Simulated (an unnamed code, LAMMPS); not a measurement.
# A frame of liquid Mg44Si45Fe11 (at. %) from 1650 K, run at 300 K (62 atoms) in motion, part 2 of 3

How do the atoms of a frame of liquid Mg44Si45Fe11 (at. %) from 1650 K, run at 300 K (62 atoms) move, and what local order do they keep?

unnamed code; Kohn-Sham DFT, PBE, PAW (set soft_2), plane waves.

The cell: 27 Mg, 28 Si and 7 Fe. The network of bonds at the start is that of the classical potential that made the cell. The cell was made at 1650 K but the dynamics is set to 300 K: the trajectory isn't one at 1650 K. Sampling is at Γ alone, for a cell whose shortest periodic width is 12 Å.

So far. Step 3 (Single point at the start): The r.m.s. force component of 0.55 eV/Å sets the starting point.

### Step 4. Dynamics started at 300 K

A Nosé–Hoover thermostat steers the temperature while disturbing the dynamics little. The time step is 2.0 fs.

input.yaml

```yaml
crystal:
  lattice:
    - [12.19631, 0.0, 0.0]
    - [0.0, 12.19631, 0.0]
    - [0.0, 0.0, 12.19631]
  atoms:
    [... the 62 atom lines of step 3 ...]
magnetization:
  spin_polarized: true
kpoints:
  mp_grid: { grid: [1, 1, 1] }
hamiltonian:
  xc: pbe
scf:
  occupations: { method: fermi_dirac, width: 0.025 }
  lower_state_search: "off"
output:
  forces: true
md:
  timestep: 2.0
  n_steps: 60
  ensemble: nvt_nose_hoover
  temperature: 300
  initial_velocities: maxwell_boltzmann
  seed: 4860
```

The run is started by

```console
dft run input.yaml --threads 8 --pin off --max-ram 15872MiB --backend cpu --events-out ev --progress --plain --runs-dir out
```

Numbers of over 12 decimals in the logs are rounded to 6 here.

Log:

```text
Warning: md: disabling space-group detection — thermal motion breaks the input geometry's symmetry, so no spatial operation reduces the k-mesh or symmetrises the density; time reversal is kept, so that k and −k are solved as one point where they differ and the mesh holds both, and exact exchange and, on two spinor components, a DFT+U term hold to it where the run has them: [...]
[...]
Crystal: 62 atoms, lattice volume = 1814.201 Å³
Basis set: ecut = 420 eV, 35513 PW (Γ), exchange–correlation on 180×180×180 points (8 copies of the dense FFT grid, shifted against one another)
Bands: 317, of which v1, the nominal top of the filled ones, is band 247 counted from 1 (246 counted from 0)
Symmetry: 1 space group operations
k-points: 1
[...]
Starting moments: Σ|m| = 15.4 μB on 7 of 62 sites
[...]
SCF iter   1: F=—  HF=-101128.286706 eV  |F-HF|=—  |Δ(HF+E_count)|=         —  Δρ=1.04e-1 (↑2.67e-2 ↓1.04e-1)  dr2=1.03e3  dr2_m=2.66e1  M=3.041 μB ∫|m|=4.598 μB  β_m=0.30  ethr=3.10e-3  ⟨swp⟩=6.5  Hψ=2481  notcnv=0  defer=42
[...]
SCF iter  65: F=-101073.451290 eV  HF=-101073.451290 eV  |F-HF|=4.10e-8  |Δ(HF+E_count)|=   7.09e-9  Δρ=1.15e-6 (↑3.67e-7 ↓1.15e-6)  dr2=6.72e-8  dr2_m=4.23e-9  M=12.427 μB ∫|m|=17.945 μB  ethr=2.02e-11  ⟨swp⟩=2.0  Hψ=1327  notcnv=0
SCF 1 converged in 65 iterations: F = -101073.451290 eV  dr2 = 6.72e-8
[...]
md step     0: t =     0.00 fs  T =   300.0 K  F+E_penalty+E_count = -101073.45128961 eV  E_kin = 2.365458 eV  conserved = -101071.08583163 eV  (65 SCF iters)
[... from here on, the SCF cycles and remarks between the steps are left out ...]
md step     1: t =     2.00 fs  T =   310.3 K  F+E_penalty+E_count = -101073.53246388 eV  E_kin = 2.446382 eV  conserved = -101071.08607327 eV  (28 SCF iters)
md step     2: t =     4.00 fs  T =   327.2 K  F+E_penalty+E_count = -101073.66632773 eV  E_kin = 2.579821 eV  conserved = -101071.08641421 eV  (28 SCF iters)
md step     3: t =     6.00 fs  T =   350.1 K  F+E_penalty+E_count = -101073.84732138 eV  E_kin = 2.760127 eV  conserved = -101071.08681280 eV  (29 SCF iters)
md step     4: t =     8.00 fs  T =   378.0 K  F+E_penalty+E_count = -101074.06887867 eV  E_kin = 2.980563 eV  conserved = -101071.08723196 eV  (26 SCF iters)
md step     5: t =    10.00 fs  T =   410.1 K  F+E_penalty+E_count = -101074.32399863 eV  E_kin = 3.233856 eV  conserved = -101071.08764356 eV  (30 SCF iters)
md step     6: t =    12.00 fs  T =   445.5 K  F+E_penalty+E_count = -101074.60570968 eV  E_kin = 3.512645 eV  conserved = -101071.08802711 eV  (29 SCF iters)
md step     7: t =    14.00 fs  T =   483.2 K  F+E_penalty+E_count = -101074.90741463 eV  E_kin = 3.809818 eV  conserved = -101071.08836865 eV  (30 SCF iters)
md step     8: t =    16.00 fs  T =   522.4 K  F+E_penalty+E_count = -101075.22312218 eV  E_kin = 4.118736 eV  conserved = -101071.08866428 eV  (28 SCF iters)
md step     9: t =    18.00 fs  T =   562.3 K  F+E_penalty+E_count = -101075.54757118 eV  E_kin = 4.433364 eV  conserved = -101071.08891493 eV  (28 SCF iters)
md step    10: t =    20.00 fs  T =   602.2 K  F+E_penalty+E_count = -101075.87624332 eV  E_kin = 4.748297 eV  conserved = -101071.08912838 eV  (32 SCF iters)
md step    11: t =    22.00 fs  T =   641.6 K  F+E_penalty+E_count = -101076.20526700 eV  E_kin = 5.058676 eV  conserved = -101071.08932015 eV  (30 SCF iters)
md step    12: t =    24.00 fs  T =   679.8 K  F+E_penalty+E_count = -101076.53124125 eV  E_kin = 5.360052 eV  conserved = -101071.08950560 eV  (30 SCF iters)
md step    13: t =    26.00 fs  T =   716.3 K  F+E_penalty+E_count = -101076.85103587 eV  E_kin = 5.648221 eV  conserved = -101071.08969704 eV  (29 SCF iters)
md step    14: t =    28.00 fs  T =   750.7 K  F+E_penalty+E_count = -101077.16164086 eV  E_kin = 5.919133 eV  conserved = -101071.08989822 eV  (29 SCF iters)
md step    15: t =    30.00 fs  T =   782.4 K  F+E_penalty+E_count = -101077.46009809 eV  E_kin = 6.168877 eV  conserved = -101071.09010935 eV  (28 SCF iters)
md step    16: t =    32.00 fs  T =   810.9 K  F+E_penalty+E_count = -101077.74349026 eV  E_kin = 6.393736 eV  conserved = -101071.09033483 eV  (26 SCF iters)
md step    17: t =    34.00 fs  T =   835.8 K  F+E_penalty+E_count = -101078.00894372 eV  E_kin = 6.590283 eV  conserved = -101071.09057842 eV  (27 SCF iters)
md step    18: t =    36.00 fs  T =   856.8 K  F+E_penalty+E_count = -101078.25362539 eV  E_kin = 6.755471 eV  conserved = -101071.09084010 eV  (27 SCF iters)
md step    19: t =    38.00 fs  T =   873.4 K  F+E_penalty+E_count = -101078.47477302 eV  E_kin = 6.886755 eV  conserved = -101071.09111040 eV  (27 SCF iters)
md step    20: t =    40.00 fs  T =   885.5 K  F+E_penalty+E_count = -101078.66982704 eV  E_kin = 6.982293 eV  conserved = -101071.09137263 eV  (27 SCF iters)
md step    21: t =    42.00 fs  T =   893.0 K  F+E_penalty+E_count = -101078.83666840 eV  E_kin = 7.041208 eV  conserved = -101071.09160407 eV  (25 SCF iters)
md step    22: t =    44.00 fs  T =   895.9 K  F+E_penalty+E_count = -101078.97389490 eV  E_kin = 7.063825 eV  conserved = -101071.09178664 eV  (27 SCF iters)
md step    23: t =    46.00 fs  T =   894.4 K  F+E_penalty+E_count = -101079.08108453 eV  E_kin = 7.051839 eV  conserved = -101071.09190467 eV  (29 SCF iters)
[...]
md step    53: t =   106.00 fs  T =   868.9 K  F+E_penalty+E_count = -101082.02584119 eV  E_kin = 6.851285 eV  conserved = -101071.09370318 eV  (24 SCF iters)
md step    54: t =   108.00 fs  T =   872.2 K  F+E_penalty+E_count = -101082.18363221 eV  E_kin = 6.876915 eV  conserved = -101071.09406124 eV  (25 SCF iters)
md step    55: t =   110.00 fs  T =   872.5 K  F+E_penalty+E_count = -101082.32053534 eV  E_kin = 6.879833 eV  conserved = -101071.09433984 eV  (24 SCF iters)
md step    56: t =   112.00 fs  T =   869.7 K  F+E_penalty+E_count = -101082.43301959 eV  E_kin = 6.857199 eV  conserved = -101071.09453224 eV  (30 SCF iters)
md step    57: t =   114.00 fs  T =   863.4 K  F+E_penalty+E_count = -101082.51908334 eV  E_kin = 6.807792 eV  conserved = -101071.09462188 eV  (31 SCF iters)
md step    58: t =   116.00 fs  T =   853.8 K  F+E_penalty+E_count = -101082.57841256 eV  E_kin = 6.732130 eV  conserved = -101071.09458496 eV  (30 SCF iters)
md step    59: t =   118.00 fs  T =   841.2 K  F+E_penalty+E_count = -101082.61261748 eV  E_kin = 6.632636 eV  conserved = -101071.09440474 eV  (33 SCF iters)
md step    60: t =   120.00 fs  T =   826.1 K  F+E_penalty+E_count = -101082.62527726 eV  E_kin = 6.513509 eV  conserved = -101071.09419281 eV  (38 SCF iters)
SCF converged after 38 iterations
Magnetization: 14.4103 μB (254.2052 up, 239.7948 down)
Absolute magnetization: 18.0690 μB (∫|ρ↑−ρ↓|, with the PAW one-centre terms)
[...]
Per-site moments (μB) at R_I (Å): [(0.0068683, 1.068573), (-0.015252, 1.134997), (0.000837341, 1.089747), (0.00229952, 1.097562), (0.011129, 1.088420), [...]
Free energy (F): -101082.625277 eV
[...]
Internal energy: -101082.543595 eV  (E = F + TS)
E sigma→0 (E₀):  -101082.584436 eV
Entropy (-TS):   -0.081683 eV (-1.317 meV/atom)
Fermi energy:    3.716481 eV
[...]
--- Forces (eV/Å), atoms counted from 1 ---
  atom   1  Mg    -0.11307651    -0.09865316    -0.26201067
  atom   2  Mg    -0.26735302     0.25162608     0.19660963
  atom   3  Mg    -0.00098699    -0.04834162     0.30960040
  atom   4  Mg     0.05092856    -0.45863296    -0.03687090
  atom   5  Mg    -0.17461231    -0.80072231    -0.01428699
  atom   6  Mg    -0.81721855    -0.62879015    -0.39432695
  atom   7  Mg     0.20709558     0.00449277    -0.33394295
  atom   8  Mg     0.07656610    -0.21497575    -0.01686517
  atom   9  Mg    -0.12058961    -0.04548128    -0.03567789
  atom  10  Mg     0.09035776    -0.40318169    -0.01420799
  atom  11  Mg     0.00931607     0.11935668    -0.21412173
  atom  12  Mg     0.35495498     0.42199880    -0.26416580
  atom  13  Mg     0.22072705    -0.65455045    -0.29774965
  atom  14  Mg     0.06226981    -0.05301109     0.07464507
[...]
atom  61  Fe    -0.30469517     0.64284284     0.21569880
  atom  62  Fe     0.06318036    -0.33065107    -0.66907197
  max |Σ_I F_I| component: 2.48e-5 eV/Å
--- MD trajectory: 60 steps, t = 0.0 → 120.0 fs ---
  final state: T = 826.1 K   F+E_penalty+E_count = -101082.62527726 eV   E_kin = 6.513509 eV
  conserved energy: peak-to-peak 8.790e-3 eV (1.418e-4 eV/atom) over 120.0 fs
```

Elapsed: 39 min, on 8 threads of Arm Neoverse V1, shared host; peak memory 3.3 GiB.

The program notes that it switched symmetry off.

Rows from the run:

| time (fs) | T (K) | potential (meV/atom) | conserved (meV/atom) |
| --- | --- | --- | --- |
| 0.0 | 300 | 0.0 | 0.00 |
| 8.0 | 378 | -10.0 | -0.02 |
| 16.0 | 522 | -28.6 | -0.05 |
| 24.0 | 680 | -49.7 | -0.06 |
| 32.0 | 811 | -69.2 | -0.07 |
| 40.0 | 886 | -84.2 | -0.09 |
| 48.0 | 889 | -92.1 | -0.10 |
| 56.0 | 841 | -93.5 | -0.08 |
| 64.0 | 805 | -95.2 | -0.06 |
| 72.0 | 818 | -102.6 | -0.10 |
| 80.0 | 829 | -109.8 | -0.11 |
| 88.0 | 821 | -115.2 | -0.09 |
| 96.0 | 833 | -123.7 | -0.09 |
| 104.0 | 863 | -135.5 | -0.12 |
| 112.0 | 870 | -144.9 | -0.14 |
| 120.0 | 826 | -148.0 | -0.13 |

Mean square displacement from the first frame to the last: Mg 0.73 Å², Si 0.43 Å², Fe 0.17 Å².

The mean square displacement by time lag:

| time lag (fs) | Fe (Å²) | Mg (Å²) | Si (Å²) |
| --- | --- | --- | --- |
| 2.0 | 1.3e-4 | 3.2e-4 | 2.6e-4 |
| 4.0 | 5.2e-4 | 0.00127 | 0.00105 |
| 6.0 | 0.00117 | 0.00287 | 0.00237 |
| 8.0 | 0.00209 | 0.00511 | 0.00421 |
| 10.0 | 0.00326 | 0.00800 | 0.00657 |
| 14.0 | 0.00637 | 0.0157 | 0.0128 |
| 16.0 | 0.00830 | 0.0206 | 0.0167 |
| 18.0 | 0.0105 | 0.0260 | 0.0210 |
| 20.0 | 0.0129 | 0.0321 | 0.0258 |
| 22.0 | 0.0155 | 0.0388 | 0.0311 |
| 26.0 | 0.0213 | 0.0541 | 0.0427 |
| 28.0 | 0.0245 | 0.0626 | 0.0491 |
| 30.0 | 0.0278 | 0.0716 | 0.0558 |
| 32.0 | 0.0313 | 0.0812 | 0.0629 |
| 34.0 | 0.0349 | 0.0914 | 0.0702 |
| 38.0 | 0.0425 | 0.113 | 0.0856 |
| 40.0 | 0.0464 | 0.125 | 0.0936 |
| 42.0 | 0.0504 | 0.137 | 0.102 |
| 44.0 | 0.0544 | 0.149 | 0.110 |
| 46.0 | 0.0585 | 0.162 | 0.119 |
| 50.0 | 0.0667 | 0.189 | 0.136 |
| 52.0 | 0.0708 | 0.203 | 0.144 |
| 54.0 | 0.0749 | 0.218 | 0.153 |
| 56.0 | 0.0790 | 0.232 | 0.162 |
| 60.0 | 0.0870 | 0.262 | 0.179 |

Over the second half of 120 fs the temperature averages 834 K, rising from about 811 to 857 K (means over the first and last quarter of that half). The conserved energy stays within 0.14 meV/atom, peak to peak. From first frame to last Mg has the largest mean square displacement, 0.73 Å² at the end; the farthest move is 1.46 Å. The mean temperature of 834 K lies well off the 300 K of the input, so the thermostat hasn't yet brought the run to equilibrium. The run spans 0.12 ps, too short for its means to be equilibrium values.

### Step 5. Distances and neighbours late in the run

The g(r) is a mean over the second half.

Density 1.68 g/cm³, 29.26 Å³ an atom.

Mean of 17 frames. Pair distribution functions g(r), in bins of 0.2 Å:

| r (Å) | total | Si-Si | Si-Mg | Si-Fe | Mg-Mg | Mg-Fe | Fe-Fe |
| --- | --- | --- | --- | --- | --- | --- | --- |
| 2.10 | 0.05 | 0.14 | 0.00 | 0.18 | 0.00 | 0.00 | 0.00 |
| 2.30 | 1.46 | 2.46 | 0.03 | 7.65 | 0.00 | 0.00 | 13.25 |
| 2.50 | 1.90 | 3.59 | 0.61 | 7.18 | 0.00 | 0.00 | 15.51 |
| 2.70 | 1.89 | 1.52 | 2.83 | 3.15 | 0.08 | 0.50 | 6.11 |
| 2.90 | 1.60 | 0.55 | 2.92 | 0.78 | 0.13 | 1.16 | 9.79 |
| 3.10 | 1.45 | 0.63 | 1.98 | 1.09 | 1.37 | 1.10 | 4.77 |
| 3.30 | 1.25 | 0.61 | 1.57 | 0.76 | 1.92 | 0.35 | 1.92 |
| 3.50 | 0.84 | 0.78 | 0.65 | 0.35 | 1.71 | 0.44 | 1.84 |
| 3.70 | 0.82 | 0.63 | 0.46 | 1.01 | 1.46 | 1.06 | 2.32 |
| 3.90 | 1.03 | 0.72 | 0.91 | 1.27 | 1.52 | 0.94 | 0.92 |
| 4.10 | 1.04 | 1.41 | 0.72 | 1.46 | 0.99 | 0.76 | 4.90 |
| 4.30 | 1.06 | 1.44 | 0.76 | 1.57 | 1.15 | 0.74 | 0.94 |
| 4.50 | 1.00 | 1.10 | 0.88 | 1.82 | 0.85 | 0.79 | 0.27 |
| 4.70 | 1.06 | 1.18 | 0.98 | 2.08 | 0.96 | 0.40 | 0.00 |
| 4.90 | 1.11 | 1.05 | 1.20 | 1.23 | 1.10 | 0.75 | 1.23 |
| 5.10 | 1.00 | 1.03 | 0.93 | 0.70 | 1.02 | 1.57 | 0.26 |
| 5.30 | 0.98 | 0.97 | 0.85 | 1.16 | 1.07 | 1.19 | 0.61 |
| 5.50 | 0.96 | 0.95 | 1.04 | 0.39 | 1.05 | 1.05 | 0.86 |
| 5.70 | 0.94 | 1.00 | 1.00 | 0.63 | 0.99 | 0.94 | 0.27 |
| 5.90 | 0.94 | 0.93 | 0.88 | 0.92 | 0.95 | 1.32 | 0.00 |

[end of part 2 of 3]

[Logs are printed without paths, hosts, clocks, repeated set-up lines and the standing remarks that a program may print on its own settings, such as how far it seeks lower states.]

[Hosts, paths, dates, database ids (printed as entryN), source tags and the programs' standing remarks are cut or masked in the printed files.]
